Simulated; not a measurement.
## How many bands does the GW gap of HfSeS (2H monolayer (Janus)) need?

Wanted: a G0W0 gap for HfSeS (2H monolayer (Janus)) that is converged in bands and cutoff, or an estimate of the limit.

Calculated with an electronic-structure code; G0W0 on PBE, plane waves, PAW.

## (1) The structure

The cell holds 3 atoms: 1 Hf, 1 S and 1 Se. Its edges and angles: a = 3.612 Å, b = 3.612 Å, c = 29.700 Å, α = 90.0°, β = 90.0°, γ = 120.0°. Vacuum lies along c.

The structure was relaxed with PBE. The runs that relaxed it are not among those shown. Spin-orbit coupling is left out unless a step names it. The default PAW set here is soft_2. Its files were made with PBE. The Coulomb interaction is cut off across the vacuum.

## (2) 73 empty bands, screening to 21 eV

G0W0 replaces the xc potential by the self-energy, built once from these orbitals. Only a window of levels is corrected, while the sums run over the empty bands that the input names.

input.yaml

```yaml
crystal:
  lattice:
    - [3.6118095784, 0.0, 0.0]
    - [-1.8059047892, 3.1279188485, 0.0]
    - [0.0, 0.0, 29.7]
  atoms:
    - { symbol: Hf, position: [0.3333333333, 0.6666666667, 0.5039189621] }
    - { symbol: S, position: [0.6666666667, 0.3333333333, 0.5545646135] }
    - { symbol: Se, position: [0.6666666667, 0.3333333333, 0.4454353865] }
  periodic: [true, true, false]
kpoints:
  mp_grid: { grid: [6, 6, 1] }
hamiltonian:
  xc: pbe
scf:
  occupations: { method: fixed }
gw:
  n_empty_bands: 73
  ecut_chi: 21.0
  qp_bands: [v2, c2]
  qp_kpoints: band_edges
  screening: { model: contour_deformation }
```

Run with:

```
$ dft run input.yaml --threads 8 --pin off --max-ram 13824MiB --backend cpu --events-out ev --progress --plain --runs-dir out
```

Numbers of over 12 decimals in the logs are rounded to 6 here.

The program printed:

```text
Engine: dft, aarch64-unknown-linux-gnu
Pseudopotentials: kind: paw
Pseudopotential: Hf, paw, valence charge 26, recommended cutoff 420 eV (normal), Hf.paw
Pseudopotential: S, paw, valence charge 6, recommended cutoff 420 eV (normal), S.paw
Pseudopotential: Se, paw, valence charge 16, recommended cutoff 420 eV (normal), Se.paw
Functional definition: PBE
  parameter kappa = 0.804
  parameter beta = 0.066725
  exchange = pbe_x(kappa = kappa, mu = beta*pi^2/3)
  correlation = pbe_c(beta = beta)
Crystal: 3 atoms, lattice volume = 335.534 Å³
Basis set: ecut = 420 eV, 6435 PW (Γ)
Bands: 29, of which v1, the nominal top of the filled ones, is band 24 counted from 1 (23 counted from 0)
Symmetry: 6 space group operations
Space group: P3m1 (ITA 156), of the structure as read, at distance tolerance 6.9e-5 Å
k-points: 7 of 36 (time reversal used)
Non-local potential: Hf, projectors of the file, l = 0: 3, l = 1: 2, l = 2: 2, l = 3: 3
Non-local potential: S, projectors of the file, l = 0: 2, l = 1: 2, l = 2: 2
Non-local potential: Se, projectors of the file, l = 0: 2, l = 1: 2, l = 2: 3, l = 3: 1
PAW form: soft (Blöchl's): semilocal exchange-correlation on the pseudo side does not see the compensation charge
PAW one-centre angular grid: Hf, 590 points (default); XC on 64 Gauss nodes
PAW one-centre angular grid: S, 110 points (default); XC on 64 Gauss nodes
PAW one-centre angular grid: Se, 590 points (default); XC on 64 Gauss nodes
Initial density: superposition of atomic densities (neutral atoms: chi_scale 0, normalization atom), corrected by the library's trained network
Initial wavefunctions: pseudopotential atomic-orbital guess
Functional: x = pbe(κ = 0.804, μ = 0.219515), c = pbe(β = 0.066725)
SCF iter   1: F=—  HF=-22096.283075 eV  |F-HF|=—  |Δ(HF+E_count)|=         —  Δρ=1.83e-3  dr2=3.60e-2  ethr=1.77e-3  ⟨swp⟩=6.9  Hψ=905  notcnv=0  defer=19
preconditioner: auto → Resta (q_TF=auto, 1.973 Å⁻¹)  ε∞=1.9  [insulator: Δε(μ)=1.062 eV  Ē_g=11.851 eV  n_scr=18 (ndim 8)  ℏωp=11.1 eV  f_vac=0.773  ε∞_Penn≈1.9  vacuum switching on, ρ_ref=1.0e-2 e/Å³]
SCF iter   2: F=—  HF=-22096.299213 eV  |F-HF|=—  |Δ(HF+E_count)|=   1.61e-2  Δρ=2.06e-3  dr2=1.25e-1  ethr=7.50e-5  ⟨swp⟩=4.4  Hψ=554  notcnv=0  defer=21
SCF iter   3: F=—  HF=-22096.288679 eV  |F-HF|=—  |Δ(HF+E_count)|=   1.05e-2  Δρ=8.11e-4  dr2=3.57e-3  ethr=7.50e-5  ⟨swp⟩=3.9  Hψ=294  notcnv=0  defer=21
SCF iter   4: F=—  HF=-22096.290540 eV  |F-HF|=—  |Δ(HF+E_count)|=   1.86e-3  Δρ=4.24e-4  dr2=2.48e-3  ethr=7.44e-6  ⟨swp⟩=4.1  Hψ=445  notcnv=0  defer=21
SCF iter   5: F=—  HF=-22096.290193 eV  |F-HF|=—  |Δ(HF+E_count)|=   3.47e-4  Δρ=1.00e-4  dr2=5.10e-5  ethr=5.17e-6  ⟨swp⟩=2.1  Hψ=254  notcnv=0  defer=20
SCF iter   6: F=—  HF=-22096.290195 eV  |F-HF|=—  |Δ(HF+E_count)|=   2.42e-6  Δρ=5.50e-5  dr2=7.88e-6  ethr=1.06e-7  ⟨swp⟩=3.1  Hψ=455  notcnv=0  defer=20
SCF iter   7: F=—  HF=-22096.290203 eV  |F-HF|=—  |Δ(HF+E_count)|=   7.53e-6  Δρ=2.73e-5  dr2=3.00e-6  ethr=1.64e-8  ⟨swp⟩=3.1  Hψ=457  notcnv=0  defer=21
SCF iter   8: F=—  HF=-22096.290201 eV  |F-HF|=—  |Δ(HF+E_count)|=   1.12e-6  Δρ=7.13e-6  dr2=2.39e-7  ethr=6.25e-9  ⟨swp⟩=3.0  Hψ=432  notcnv=0  defer=20
SCF iter   9: F=-22096.290201 eV  HF=-22096.290201 eV  |F-HF|=6.40e-8  |Δ(HF+E_count)|=   4.13e-8  Δρ=3.39e-6  dr2=7.43e-8  ethr=2.08e-10  ⟨swp⟩=17.9  Hψ=1131  notcnv=0
SCF 1 converged in 9 iterations: F = -22096.290201 eV  dr2 = 7.43e-8
  greatest PAW one-centre occupation: 1.000 electrons in one spin orbital (limit 2), on the Se atom at site 2 (counted from 0), in its partial waves of l = 2
NSCF: frozen V_eff on 7 k-points
G₀W₀ screening: q 1/7
[... further progress lines ...]
SCF converged after 9 iterations
Free energy (F): -22096.290201 eV
Harris-Foulkes:  -22096.290201 eV  (|F-HF|=6.40e-8)
Internal energy: -22096.290201 eV  (E = F + TS)
E sigma→0 (E₀):  -22096.290201 eV
Fermi energy:    -6.583422 eV
--- Per-component energies (eV) ---
  E_band       = -1312.392500
  E_kinetic    = 646.080869
  E_local      = -120636.340117  (includes V_loc(G=0)·N_el)
  E_nonlocal   = -1811.718031
  E_hartree    = 59650.279232
  E_xc         = -500.795679
  E_vxc        = -451.011792  (∫ρ·V_xc dr)
  E_paw        = -9437.842944  (= ΣΔE_a)
  E_vpaw       = 1640.084629  (= ΣTr[D̂ρ^β])
  E_aug_tail   = -0.000572  (compensation charges beyond the density's cutoff)
  E_ewald      = 49994.047040
  E_smearing   = -0.000000  (= −TS)
  E_closure    = 0.000000  (closes the sum)
  Σ components = -22096.290201   (vs F -22096.290201, Δ=0.00e0)
--- Band table (eV; the first three rows and the last of 7) ---
  k-point 0: bands = [... 20 lower, -8.1648, -6.9621, -6.5834, -6.5834, -3.9806, -2.4678, -2.4678, -2.3294, ... 1 higher]
  k-point 1: bands = [... 20 lower, -8.0903, -7.6682, -6.8755, -6.6886, -4.5703, -2.6708, -2.5048, -2.2705, ... 1 higher]
  k-point 2: bands = [... 20 lower, -8.9345, -8.2384, -6.9845, -6.8511, -5.4883, -2.3700, -2.2664, -1.6840, ... 1 higher]
  k-point 6: bands = [... 20 lower, -9.1564, -8.9635, -8.1813, -7.0396, -4.7235, -3.2629, -1.2035, -1.0671, ... 1 higher]
--- G₀W₀: contour deformation, 7 samples at zero and on the imaginary axis and 2 off it, 36 q-points, 73 empty bands' worth ---
  eigenvalues of the whole cell's RPA ε∞ on this k-mesh (on a slab, of 1 + 4πα/V) = 1.1711, 3.1817, 3.1817; static W/v taken at q = 0 is 0.517519
  gw.qp_kpoints: band_edges: 7 of 7 stored k-points solved, in 1 pass; an edge of the gap read off the rows below is read off those points alone
  `?` marks the rows in doubt; gw_qp.tsv's column doubts and the gw_qp event give each row's grounds
    ik  band        ε_KS         Σx   Σc(E_QP)       V_xc       Z   E_QP_lin       E_QP  E_QP is
     0    23     -6.5834   -17.8530     1.9253   -16.0014  0.7221    -6.5100    -6.5097  root
     0    24     -6.5834   -17.8530     1.9253   -16.0014  0.7221    -6.5100    -6.5097  root
     0    25     -3.9806    -9.8695    -4.1028   -14.9804  0.6991    -2.8500    -2.9725  root ?
     0    26     -2.4678   -11.7827    -3.5532   -16.4919  0.7414    -1.0850    -1.3118  root ?
     1    23     -6.8755   -17.6428     2.0266   -15.6467  0.7152    -6.8451    -6.8450  root
     1    24     -6.6886   -17.3434     2.4676   -14.7002  0.7148    -6.8661    -6.8641  root
     1    25     -4.5703   -10.1099    -3.9011   -15.0069  0.7034    -3.4522    -3.5744  root ?
     1    26     -2.6708   -10.5338    -3.6591   -15.2897  0.7300    -1.4269    -1.5740  root ?
     2    23     -6.9845   -17.7134     2.2392   -15.4391  0.7133    -7.0197    -7.0196  root
     2    24     -6.8511   -17.5672     2.5634   -14.8382  0.7071    -7.0184    -7.0166  root
     2    25     -5.4883    -9.4427    -3.4940   -13.8459  0.7289    -4.4799    -4.5790  root
     2    26     -2.3700   -11.4868    -3.8403   -17.2322  0.7123    -0.9427    -0.4649  root ?
     3    23     -6.9178   -17.8213     2.3371   -15.4242  0.7159    -6.9780    -6.9778  root
     3    24     -6.8924   -17.8016     2.5986   -15.0611  0.7049    -7.0356    -7.0343  root
     3    25     -5.5680    -9.3343    -3.2063   -13.3814  0.7302    -4.6558    -4.7273  root
     3    26     -2.0471   -11.9956    -4.2679   -18.2121  0.6974    -0.5675    -0.0985  root ?
     4    23     -7.4093   -17.3610     2.3882   -14.8750  0.6960    -7.5079    -7.5071  root
     4    24     -6.6287   -17.6430     2.4648   -15.0475  0.7149    -6.7604    -6.7594  root
     4    25     -5.1888   -10.0301    -3.6629   -14.6686  0.7225    -4.0948    -4.2132  root ?
     4    26     -2.7450   -10.2540    -3.9935   -15.3554  0.7312    -1.4762    -1.6372  root ?
     5    23     -7.8134   -16.9770     2.5422   -14.2968  0.6701    -7.9519    -7.9515  root
     5    24     -6.8829   -17.8937     2.5988   -15.1649  0.7054    -7.0140    -7.0129  root
     5    25     -5.2390    -9.9879    -3.5063   -14.4347  0.7244    -4.1965    -4.2986  root ?
     5    26     -2.4416   -10.8197    -4.0489   -16.7661  0.7240    -1.0351    -0.5441  root ?
     6    23     -8.1813   -17.4238     3.0223   -14.2003  0.6708    -8.3815    -8.3825  root
     6    24     -7.0396   -18.1124     2.6659   -15.3321  0.6990    -7.1550    -7.1541  root
     6    25     -4.7235   -10.1860    -3.9062   -15.0614  0.7093    -3.6227    -3.7543  root ?
     6    26     -3.2629   -10.0416    -4.6644   -15.8828  0.7906    -1.8140    -2.0861  root ?
```

Wall time 13 s (8 threads of Arm Neoverse V1, shared host); peak memory 1.3 GiB; 92 s of CPU time.

The column dr2 measures how far the density is from self-consistency, as an energy; F and HF (Harris–Foulkes) agree once it is small.

Numbers from this step:

```yaml
bands_summed: 97
plane_waves_in_the_screening_matrix: 89
q_points_in_the_mesh: 36
g0w0_gap_on_the_mesh: 1.782 eV
k_of_the_valence_top: 0, 0, 0
k_of_the_conduction_bottom: 0, -0.5, 0
starting_gap_on_the_mesh: 1.015 eV
z_at_the_valence_top: 0.7221
z_at_the_conduction_bottom: 0.7302
least_direct_g0w0_gap_on_the_computed_points: 2.251 eV
```

The gap on the mesh goes from 1.02 eV to 1.78 eV, a correction of +0.77 eV. Between the two edge states, bare exchange in place of the xc potential would open the gap by 5.90 eV, and correlation takes back 5.13 eV.

## (3) 207 empty bands, screening to 42 eV

Bands and screening cutoff are moved together, since each hides the error of the other.

input.yaml: that of step 2 with these lines changed.

```diff
@@ -17,4 +17,4 @@
 gw:
-  n_empty_bands: 73
-  ecut_chi: 21.0
+  n_empty_bands: 207
+  ecut_chi: 42.0
   qp_bands: [v2, c2]
```

The program printed:

```text
[...]
Crystal: 3 atoms, lattice volume = 335.534 Å³
Basis set: ecut = 420 eV, 6435 PW (Γ)
Bands: 29, of which v1, the nominal top of the filled ones, is band 24 counted from 1 (23 counted from 0)
Symmetry: 6 space group operations
[...]
k-points: 7 of 36 (time reversal used)
[...]
SCF iter   1: F=—  HF=-22096.283075 eV  |F-HF|=—  |Δ(HF+E_count)|=         —  Δρ=1.83e-3  dr2=3.60e-2  ethr=1.77e-3  ⟨swp⟩=6.9  Hψ=905  notcnv=0  defer=19
[...]
SCF iter   9: F=-22096.290201 eV  HF=-22096.290201 eV  |F-HF|=6.40e-8  |Δ(HF+E_count)|=   4.13e-8  Δρ=3.39e-6  dr2=7.43e-8  ethr=2.08e-10  ⟨swp⟩=17.9  Hψ=1131  notcnv=0
SCF 1 converged in 9 iterations: F = -22096.290201 eV  dr2 = 7.43e-8
[...]
NSCF: frozen V_eff on 7 k-points
G₀W₀ screening: q 1/7
[... further progress lines ...]
SCF converged after 9 iterations
Free energy (F): -22096.290201 eV
[...]
Internal energy: -22096.290201 eV  (E = F + TS)
E sigma→0 (E₀):  -22096.290201 eV
Fermi energy:    -6.583422 eV
[...]
--- Band table (eV; the first three rows and the last of 7) ---
  k-point 0: bands = [... 20 lower, -8.1648, -6.9621, -6.5834, -6.5834, -3.9806, -2.4678, -2.4678, -2.3294, ... 1 higher]
  k-point 1: bands = [... 20 lower, -8.0903, -7.6682, -6.8755, -6.6886, -4.5703, -2.6708, -2.5048, -2.2705, ... 1 higher]
  k-point 2: bands = [... 20 lower, -8.9345, -8.2384, -6.9845, -6.8511, -5.4883, -2.3700, -2.2664, -1.6840, ... 1 higher]
  k-point 6: bands = [... 20 lower, -9.1564, -8.9635, -8.1813, -7.0396, -4.7235, -3.2629, -1.2035, -1.0671, ... 1 higher]
[...]
bands read: the sum over 231 bands ends inside a degenerate multiplet in 1 slot, whose members it reads at an even weight; the widest, k=0: bands 231 to 232 (counted from 1) at 1/2 each
[...]
0    23     -6.5834   -17.8530     1.6487   -16.0014  0.7110    -6.7887    -6.7863  root
     0    24     -6.5834   -17.8530     1.6487   -16.0014  0.7110    -6.7887    -6.7863  root
     0    25     -3.9806    -9.8695    -4.3595   -14.9804  0.6913    -3.1835    -3.2292  root
     0    26     -2.4678   -11.7827    -3.8143   -16.4919  0.7309    -1.4649    -1.5730  root ?
     1    23     -6.8755   -17.6428     1.7527   -15.6467  0.7045    -7.1228    -7.1189  root
     1    24     -6.6886   -17.3434     2.2589   -14.7002  0.7046    -7.0833    -7.0729  root
     1    25     -4.5703   -10.1099    -4.1675   -15.0069  0.6932    -3.7872    -3.8408  root
     1    26     -2.6708   -10.5338    -3.9172   -15.2897  0.7214    -1.7651    -1.8321  root
     2    23     -6.9845   -17.7134     1.9803   -15.4391  0.7022    -7.2845    -7.2784  root
[...]
2    26     -2.3700   -11.4868    -4.8286   -17.2322  0.7049    -1.3454    -1.4533  root ?
[...]
3    26     -2.0471   -11.9956    -5.2804   -18.2121  0.6890    -0.9911    -1.1110  root ?
[...]
5    26     -2.4416   -10.8197    -5.0704   -16.7661  0.7180    -1.4553    -1.5657  root ?
     6    23     -8.1813   -17.4238     2.8038   -14.2003  0.6561    -8.5845    -8.6010  root
     6    24     -7.0396   -18.1124     2.4473   -15.3321  0.6890    -7.3812    -7.3727  root
     6    25     -4.7235   -10.1860    -4.1617   -15.0614  0.6980    -3.9566    -4.0098  root
     6    26     -3.2629   -10.0416    -4.9705   -15.8828  0.7648    -2.2978    -2.3921  root
```

The job ended after 39 s (8 threads; peak memory 3.1 GiB).

Numbers from this step:

```yaml
bands_summed: 231
plane_waves_in_the_screening_matrix: 181
q_points_in_the_mesh: 36
g0w0_gap_on_the_mesh: 1.802 eV
k_of_the_valence_top: 0, 0, 0
k_of_the_conduction_bottom: 0, -0.5, 0
starting_gap_on_the_mesh: 1.015 eV
z_at_the_valence_top: 0.7110
z_at_the_conduction_bottom: 0.7205
least_direct_g0w0_gap_on_the_computed_points: 2.242 eV
```

Against the run with 6×6×1 mesh, 73 empty bands, screening to 21 eV, the gap moves by +0.02 eV.

## (4) 446 empty bands, screening to 70 eV

input.yaml: that of step 3 with these lines changed.

```diff
@@ -16,5 +16,6 @@
   occupations: { method: fixed }
+  convergence: { dr2_threshold: 1.0e-10 }
 gw:
-  n_empty_bands: 207
-  ecut_chi: 42.0
+  n_empty_bands: 446
+  ecut_chi: 70.0
   qp_bands: [v2, c2]
```

The program printed:

```text
[...]
Crystal: 3 atoms, lattice volume = 335.534 Å³
Basis set: ecut = 420 eV, 6435 PW (Γ)
Bands: 29, of which v1, the nominal top of the filled ones, is band 24 counted from 1 (23 counted from 0)
Symmetry: 6 space group operations
[...]
k-points: 7 of 36 (time reversal used)
[...]
1    26     -2.6706   -10.5337    -4.0938   -15.2896  0.7172    -1.9711    -2.0084  root
[...]
6    23     -8.1812   -17.4238     2.6239   -14.2003  0.6500    -8.7591    -8.7809  root
     6    24     -7.0394   -18.1125     2.2396   -15.3321  0.6832    -7.6063    -7.5803  root
     6    25     -4.7232   -10.1859    -4.3187   -15.0613  0.6935    -4.1371    -4.1664  root
     6    26     -3.2627   -10.0416    -5.1583   -15.8828  0.7632    -2.5261    -2.5797  root
[key lines of the parts left out:]
SCF converged after 13 iterations
Free energy (F): -22096.290201 eV
Fermi energy:    -6.583236 eV
```

Run time: 2.7 min. Hardware: 8 threads; peak memory 7.3 GiB.

Numbers from this step:

* bands summed: 470
* plane waves in the screening matrix: 479
* G0W0 gap on the mesh: 1.895 eV
* k of the valence top: 0, 0, 0
* k of the conduction bottom: 0, -0.5, 0
* starting gap on the mesh: 1.015 eV
* least direct G0W0 gap on the computed points: 2.318 eV

Against the run with 6×6×1 mesh, 207 empty bands, screening to 42 eV, the gap moves by +0.09 eV.

## (5) 819 empty bands, screening to 105 eV

input.yaml: that of step 4 with these lines changed.

```diff
@@ -16,6 +16,5 @@
   occupations: { method: fixed }
-  convergence: { dr2_threshold: 1.0e-10 }
 gw:
-  n_empty_bands: 446
-  ecut_chi: 70.0
+  n_empty_bands: 819
+  ecut_chi: 105.0
   qp_bands: [v2, c2]
```

The program printed:

```text
[...]
Crystal: 3 atoms, lattice volume = 335.534 Å³
Basis set: ecut = 420 eV, 6435 PW (Γ)
Bands: 29, of which v1, the nominal top of the filled ones, is band 24 counted from 1 (23 counted from 0)
Symmetry: 6 space group operations
[...]
k-points: 7 of 36 (time reversal used)
[...]
1    26     -2.6708   -10.5338    -4.2161   -15.2897  0.7158    -2.1069    -2.1310  root
[...]
6    23     -8.1813   -17.4238     2.4901   -14.2003  0.6463    -8.8956    -8.9147  root
     6    24     -7.0396   -18.1124     2.0896   -15.3321  0.6808    -7.7785    -7.7304  root
     6    25     -4.7235   -10.1860    -4.4282   -15.0614  0.6912    -4.2574    -4.2763  root
     6    26     -3.2629   -10.0416    -5.2650   -15.8828  0.7683    -2.6416    -2.6867  root
[key lines of the parts left out:]
SCF converged after 9 iterations
Free energy (F): -22096.290201 eV
Fermi energy:    -6.583422 eV
```

Elapsed: 13 min, on 8 threads; peak memory 11 GiB.

Numbers from this step:

| Quantity | Value |
| --- | --- |
| bands summed | 843 |
| plane waves in the screening matrix | 727 |
| G0W0 gap on the mesh | 1.971 eV |
| k of the valence top | 0, 0, 0 |
| k of the conduction bottom | 0, -0.5, 0 |
| starting gap on the mesh | 1.015 eV |
| least direct G0W0 gap on the computed points | 2.384 eV |

Against the run with 6×6×1 mesh, 446 empty bands, screening to 70 eV, the gap moves by +0.08 eV.

(Part 1 of 2 ends here.)

[Paths, hosts, dates, memory and timing lines, banners, echoed tables and standing remarks are left out of the program output.]

[Logs are printed without paths, hosts, clocks, repeated set-up lines and the standing remarks that a program may print on its own settings, such as how far it seeks lower states.]

[Runs of the session that timed out or met a known fault of the program may be left out.]

[Cells called generated may have been cut or substituted from an entry of the Crystallography Open Database or the Materials Project.]

[Hosts, paths, dates, database ids (printed as entryN), source tags and the programs' standing remarks are cut or masked in the printed files.]
